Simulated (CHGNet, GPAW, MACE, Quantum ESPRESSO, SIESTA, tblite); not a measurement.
# SIESTA runs on random wurtzite alloy of AlN and GaN (72 atoms), part 2 of 2

Aim: run random wurtzite alloy of AlN and GaN (72 atoms) in SIESTA and see how near its forces come to a plane-wave reference.

Program: SIESTA 5.4.2; the method stands at each step. Banners, paths, timers and routine set-up lines are dropped from the logs unmarked, and long logs keep their key lines alone; longer cuts are marked. The potentials were converted by us to PSML.

So far. Step 2 (PBE, DZP, shift 0.01 Ry, mesh 500 Ry): Forces lie 5.0 % from the reference's.

**3. Dynamics at 400 K (PBE, DZP, shift 0.02 Ry, mesh 250 Ry)**

Method: Kohn-Sham DFT, PBE, PseudoDojo 0.4.1 norm-conserving pseudopotentials (converted to PSML), numerical atomic orbitals (DZP), diagonalisation.

Input file input.fdf:

```
SystemLabel cell
NumberOfAtoms 72
NumberOfSpecies 3
%block ChemicalSpeciesLabel
  1 31 Ga
  2 7 N
  3 13 Al
%endblock ChemicalSpeciesLabel
LatticeConstant 1.0 Ang
%block LatticeVectors
  9.50940 0.00000 0.00000
  -4.75470 8.23538 0.00000
  0.00000 0.00000 10.26840
%endblock LatticeVectors
PAO.BasisSize DZP
PAO.EnergyShift 0.02 Ry
XC.Functional GGA
XC.Authors PBE
MeshCutoff 250 Ry
%block kgrid_Monkhorst_Pack
  1 0 0 0.0
  0 1 0 0.0
  0 0 1 0.0
%endblock kgrid_Monkhorst_Pack
SolutionMethod diagon
OccupationFunction FD
ElectronicTemperature 580 K
SCF.Mixer.Method Pulay
SCF.Mixer.Weight 0.2
SCF.Mixer.History 8
SCF.Mix Hamiltonian
MaxSCFIterations 200
SCF.DM.Tolerance 1e-04
SCF.H.Tolerance 1.0e-3 eV
MD.TypeOfRun Nose
MD.InitialTimeStep 1
MD.FinalTimeStep 45
MD.LengthTimeStep 1.0 fs
MD.InitialTemperature 400 K
MD.TargetTemperature 400 K
WriteCoorStep T
WriteMDHistory T
WriteForces T
Write.DM F
Write.H F
XML.Write F
AtomicCoordinatesFormat Fractional
%block AtomicCoordinatesAndAtomicSpecies
[... 72 atom lines left out: the same atoms as in the first run ...]
%endblock AtomicCoordinatesAndAtomicSpecies
```

Started as:

```console
> OMP_NUM_THREADS=1 mpirun -np 4 siesta < input.fdf > output.txt
```

Output:

```text
Version         : 5.4.2
reinit: System Name:
reinit: System Label: cell
initatom: Reading input for the pseudopotentials and atomic orbitals ----------
Species number:   1 Atomic number:   31 Label: Ga
Species number:   2 Atomic number:    7 Label: N
Species number:   3 Atomic number:   13 Label: Al
Ground state valence configuration (from tables):   4s02  4p01  4d00  4f00
Ground state valence configuration (from tables):   2s02  2p03  3d00  4f00
Ground state valence configuration (from tables):   3s02  3p01  3d00  4f00
---- Processing specs for species: Ga
GGA--PBE XC_GGA_X_PBE--XC_GGA_C_PBE pb
Semicore shell(s) with 10 electrons included in the valence for Ga
---- Processing specs for species: N
GGA--PBE XC_GGA_X_PBE--XC_GGA_C_PBE pb
---- Processing specs for species: Al
GGA--PBE XC_GGA_X_PBE--XC_GGA_C_PBE pb
Semicore shell(s): 3d
Fallback to non-perturbative polarization scheme for Ga
Please see the manual if this is not desired in principle
Ga pseudopotential only contains V_ls up to l=2 -- lmxkb reset.
N pseudopotential only contains V_ls up to l=1 -- lmxkb reset.
[... lines left out ...]
SCF Convergence by DM+H criterion
[... lines left out ...]
SCF cycle converged after 6 iterations
[... lines left out ...]
   Max    1.839318
[... lines left out ...]
   Max    1.839318    constrained
Stress tensor Voigt[x,y,z,yz,xz,xy] (kbar):      -96.26      -94.51      -72.43        0.82        0.46        5.44
[... lines left out ...]
siesta: Pressure (static):         84.12200864  kBar
[... lines left out ...]
siesta: Pressure (total):         87.73240946  kBar
[... lines left out ...]
        iscf     Eharris(eV)        E_KS(eV)     FreeEng(eV)     dDmax    Ef(eV) dHmax(eV)
[... lines left out ...]
SCF Convergence by DM+H criterion
max |DM_out - DM_in|         :     0.0000735482
max |H_out - H_in|      (eV) :     0.0006184522
SCF cycle converged after 6 iterations
Using DM_out to compute the final energy and forces
siesta: E_KS(eV) =           -66905.2708
siesta: Atomic forces (eV/Ang):
[...]
71    0.038612    0.517660    0.547613
    72    0.418175    0.327092    0.344904
[...]
Tot   -0.034346    0.005212    0.037815
----------------------------------------
   Max    1.844793
   Res    0.665786    sqrt( Sum f_i^2 / 3N )
----------------------------------------
   Max    1.844793    constrained
Stress tensor Voigt[x,y,z,yz,xz,xy] (kbar):      -96.96      -95.29      -71.86        1.00        0.80        6.60
(Free)E + p*V (eV/cell)   -66861.0836
Target enthalpy (eV/cell)   -66905.2708
siesta: Stress tensor (static) (eV/Ang**3):
[...]
siesta: Pressure (static):         84.51551413  kBar
siesta: Stress tensor (total) (eV/Ang**3):
[...]
0.004117   -0.059473    0.000622
         0.000498    0.000621   -0.044854
siesta: Pressure (total):         88.03754837  kBar
siesta: Temp_ion =     281.591 K
siesta: Program's energy decomposition (eV):
siesta: Ebs     =     -8088.844139
siesta: Eions   =     78374.849472
siesta: Ena     =      5412.872764
siesta: Ekin    =     53436.803599
siesta: Enl     =    -28953.944353
siesta: DEna    =       257.279481
siesta: DUscf   =        32.245891
siesta: Ex      =    -17645.239259
siesta: Ec      =     -1070.439467
siesta: Exc     =    -18715.678727
siesta: Ekinion =         2.584292
siesta: Eharris =    -66902.686528
siesta: Etot    =    -66902.686526
siesta: FreeEng =    -66902.686526
siesta: Final energy (eV):
siesta:  Band Struct. =   -8088.844139
siesta:       Kinetic =   53436.803599
siesta:       Hartree =   19623.425095
siesta:         Exch. =  -17645.239259
siesta:         Corr. =   -1070.439467
siesta:   Exch.-corr. =  -18715.678727
siesta:  Ion-electron =  -87177.325582
siesta:       Ion-ion =  -34072.495202
siesta:       Ekinion =       2.584292
siesta:         Total =  -66902.686526
siesta:         Fermi =      -3.630101
siesta: Stress tensor (static) (eV/Ang**3):
siesta:    -0.058564    0.004139    0.000278
siesta:     0.004139   -0.056677    0.000210
siesta:     0.000278    0.000209   -0.043011
siesta: Cell volume =        804.154575 Ang**3
siesta: Pressure (static):
siesta:                Solid            Molecule  Units
siesta:           0.00057452          0.00046757  Ry/Bohr**3
siesta:           0.05275043          0.04293063  eV/Ang**3
siesta:          84.51551413         68.78244804  kBar
    Orbital volume contribution        =          38.129634 eV
    (Free)E + p_basis*V_orbitals       =      -66867.141184 eV
    (Free)Eharris+ p_basis*V_orbitals  =      -66867.141186 eV
```

Hardware: 4 MPI ranks of Intel Xeon Platinum 8488C (Sapphire Rapids), shared host.

The trajectory, sampled:

| time (fs) | T (K) | potential (meV/atom) |
| --- | --- | --- |
| 0.0 | 400 | 0.0 |
| 3.0 | 515 | -15.0 |
| 6.0 | 668 | -37.1 |
| 9.0 | 729 | -53.7 |
| 12.0 | 650 | -58.9 |
| 15.0 | 491 | -55.4 |
| 18.0 | 344 | -49.9 |
| 21.0 | 257 | -47.9 |
| 23.0 | 236 | -49.8 |
| 26.0 | 246 | -56.5 |
| 29.0 | 279 | -65.5 |
| 32.0 | 308 | -73.7 |
| 35.0 | 322 | -79.1 |
| 38.0 | 319 | -81.7 |
| 41.0 | 303 | -81.9 |
| 44.0 | 282 | -80.2 |

Mean square displacement from the first frame to the last: Ga 0.0100 Å², N 0.012 Å², Al 0.010 Å².

The mean square displacement by time lag:

| time lag (fs) | Al (Å²) | Ga (Å²) | N (Å²) |
| --- | --- | --- | --- |
| 1.00 | 2.5e-5 | 9.0e-6 | 9.8e-5 |
| 2.00 | 9.9e-5 | 3.6e-5 | 3.9e-4 |
| 3.00 | 2.2e-4 | 8.1e-5 | 8.9e-4 |
| 4.00 | 3.9e-4 | 1.4e-4 | 0.00157 |
| 5.00 | 6.0e-4 | 2.2e-4 | 0.00243 |
| 6.00 | 8.6e-4 | 3.2e-4 | 0.00345 |
| 7.00 | 0.00115 | 4.3e-4 | 0.00463 |
| 8.00 | 0.00148 | 5.6e-4 | 0.00594 |
| 9.00 | 0.00184 | 7.0e-4 | 0.00734 |
| 10.00 | 0.00222 | 8.6e-4 | 0.00883 |
| 11.00 | 0.00262 | 0.00103 | 0.0104 |
| 12.00 | 0.00303 | 0.00121 | 0.0119 |
| 13.00 | 0.00346 | 0.00141 | 0.0135 |
| 14.00 | 0.00389 | 0.00162 | 0.0150 |
| 15.00 | 0.00431 | 0.00183 | 0.0164 |
| 16.00 | 0.00473 | 0.00206 | 0.0178 |
| 17.00 | 0.00514 | 0.00229 | 0.0191 |
| 18.00 | 0.00554 | 0.00253 | 0.0202 |
| 19.00 | 0.00592 | 0.00278 | 0.0212 |
| 20.00 | 0.00628 | 0.00304 | 0.0220 |
| 21.00 | 0.00661 | 0.00331 | 0.0227 |
| 22.00 | 0.00693 | 0.00358 | 0.0232 |

**4. Local order late in the run (PBE, DZP, shift 0.02 Ry, mesh 250 Ry)**

The g(r) is a mean over frames of the second half; bonds, counts and rings are those of the last frame.

Density 5.43 g/cm³, 11.17 Å³ an atom.

Mean of 23 frames. g(r), total and by pair (bins of 0.2 Å):

| r (Å) | total | N-N | N-Ga | N-Al | Ga-Ga | Ga-Al | Al-Al |
| --- | --- | --- | --- | --- | --- | --- | --- |
| 1.70 | 0.02 | 0.00 | 0.00 | 0.15 | 0.00 | 0.00 | 0.00 |
| 1.90 | 4.21 | 0.00 | 8.02 | 9.55 | 0.00 | 0.00 | 0.00 |
| 2.10 | 0.51 | 0.00 | 1.29 | 0.21 | 0.00 | 0.00 | 0.00 |
| 2.30 | 0.00 | 0.00 | 0.00 | 0.00 | 0.00 | 0.00 | 0.00 |
| 2.50 | 0.00 | 0.00 | 0.00 | 0.00 | 0.00 | 0.00 | 0.00 |
| 2.70 | 0.00 | 0.00 | 0.00 | 0.00 | 0.00 | 0.00 | 0.00 |
| 2.90 | 0.12 | 0.43 | 0.00 | 0.00 | 0.00 | 0.11 | 0.00 |
| 3.10 | 3.94 | 6.77 | 0.40 | 0.62 | 7.72 | 8.42 | 9.22 |
| 3.30 | 1.71 | 3.45 | 0.47 | 0.23 | 2.88 | 2.35 | 1.11 |
| 3.50 | 0.25 | 0.03 | 0.50 | 0.47 | 0.00 | 0.00 | 0.00 |
| 3.70 | 2.27 | 0.00 | 4.51 | 4.57 | 0.00 | 0.00 | 0.00 |
| 3.90 | 0.39 | 0.00 | 0.79 | 0.78 | 0.00 | 0.00 | 0.00 |
| 4.10 | 0.00 | 0.02 | 0.00 | 0.00 | 0.00 | 0.00 | 0.00 |
| 4.30 | 0.36 | 0.63 | 0.25 | 0.26 | 0.20 | 0.51 | 0.00 |
| 4.50 | 2.10 | 1.80 | 2.10 | 2.24 | 2.42 | 2.21 | 2.31 |
| 4.70 | 0.45 | 0.21 | 0.81 | 0.65 | 0.02 | 0.06 | 0.05 |
| 4.90 | 1.35 | 0.03 | 2.70 | 2.57 | 0.00 | 0.00 | 0.29 |
| 5.10 | 0.36 | 0.53 | 0.14 | 0.28 | 0.61 | 0.62 | 0.03 |
| 5.30 | 0.44 | 1.06 | 0.00 | 0.00 | 0.77 | 0.66 | 0.48 |
| 5.50 | 2.08 | 3.81 | 0.01 | 0.01 | 4.15 | 5.12 | 3.48 |
| 5.70 | 0.71 | 0.59 | 1.04 | 0.91 | 0.27 | 0.16 | 0.00 |
| 5.90 | 1.21 | 0.98 | 1.46 | 1.67 | 0.85 | 0.77 | 0.86 |
| 6.10 | 1.30 | 1.92 | 0.60 | 0.56 | 2.14 | 1.99 | 2.60 |
| 6.30 | 1.00 | 1.03 | 0.90 | 1.01 | 1.10 | 1.02 | 1.69 |
| 6.50 | 1.01 | 0.30 | 1.87 | 1.50 | 0.28 | 0.15 | 0.07 |
| 6.70 | 1.20 | 0.01 | 2.33 | 2.59 | 0.00 | 0.00 | 0.00 |
| 6.90 | 0.44 | 0.43 | 0.58 | 0.47 | 0.23 | 0.23 | 0.19 |
| 7.10 | 1.34 | 1.49 | 0.98 | 1.10 | 1.83 | 1.94 | 1.58 |

Bonds by pair of elements; cutoffs follow the first minimum of g(r), held within bounds set by covalent radii, and pairs that aren't listed don't count as bonded:

| pair A-B | cutoff (Å) | bonds | mean length (Å) | spread (Å) | shortest (Å) | B about A | A about B |
| --- | --- | --- | --- | --- | --- | --- | --- |
| N-Ga | 2.43 | 108 | 1.95 | 0.038 | 1.84 | 3 | 4 |
| N-Al | 2.38 | 36 | 1.91 | 0.046 | 1.82 | 1 | 4 |

How many atoms have how many bonded neighbours:

| element | mean | 4 |
| --- | --- | --- |
| Al | 4 | 9 |
| Ga | 4 | 27 |
| N | 4 | 36 |

Rings of the network by King's shortest-path rule, up to 12 atoms, one path for each pair of neighbours; H, halogens, alkali and alkaline-earth atoms are left out, and the last column divides by all other atoms, bonded or not:

| ring size (atoms) | rings | per network atom |
| --- | --- | --- |
| 6 | 143 | 1.99 |

**5. What came out**

```json
{"force difference from the reference": "SIESTA PBE, DZP, shift 0.01 Ry, mesh 500 Ry, 5.0 %", "mean temperature, second half (PBE, DZP, shift 0.02 Ry, mesh 250 Ry)": "287.5 K"}
```

**Reading.** The PBE run in local orbitals differs by 5.0 % (SIESTA PBE, DZP, shift 0.01 Ry, mesh 500 Ry); basis, grid and potentials can all enter. The reference's CPU time: 28 min. At the same functional, the gap of SIESTA PBE, DZP, shift 0.01 Ry, mesh 500 Ry lies 0.05 eV above the reference's 2.24 eV. These are spacings on the run's k-points, which needn't hold the band edges. In pressure, SIESTA PBE, DZP, shift 0.01 Ry, mesh 500 Ry misses by +2.7 GPa, at the same functional. The trajectory (PBE, DZP, shift 0.02 Ry, mesh 250 Ry): over the second half of 44 fs the temperature averages 287 K, rising from about 240 to 296 K (means over the first and last quarter of that half). From first frame to last N has the largest mean square displacement, 0.012 Å² at the end; the farthest move is 0.22 Å. The run spans 0.04 ps, too short for its means to be equilibrium values. All rings counted have 6 atoms. The reference's pressure holds the uncorrected Pulay stress of its 70 Ry basis, so small pressure differences, and their order, may be the reference's own error. The reference's stress is far from hydrostatic: its diagonal is 9.3, 9.6, 5.2 GPa, compression counted positive. The host structure and its lattice constant were typed by rule, without a check against the phase diagram. The reference's pressure of 8.1 GPa belongs to a cell and atoms that aren't relaxed at this level. The electronic-structure runs sample only Γ, in a cell whose shortest periodic width is 8 Å.

[Also dropped from logs without a mark: logging warnings of Python, and SIESTA's first energy breakdown and zero terms.]

[Logs are printed without paths, hosts, clocks, repeated set-up lines and the standing remarks that a program may print on its own settings, such as how far it seeks lower states.]

[Hosts, paths, dates, database ids (printed as entryN), source tags and the programs' standing remarks are cut or masked in the printed files.]

[In the cut log the line «Semicore shell(s)» belongs to another species than the heading above it.]

[This study's Quantum ESPRESSO runs used version 7.5.]
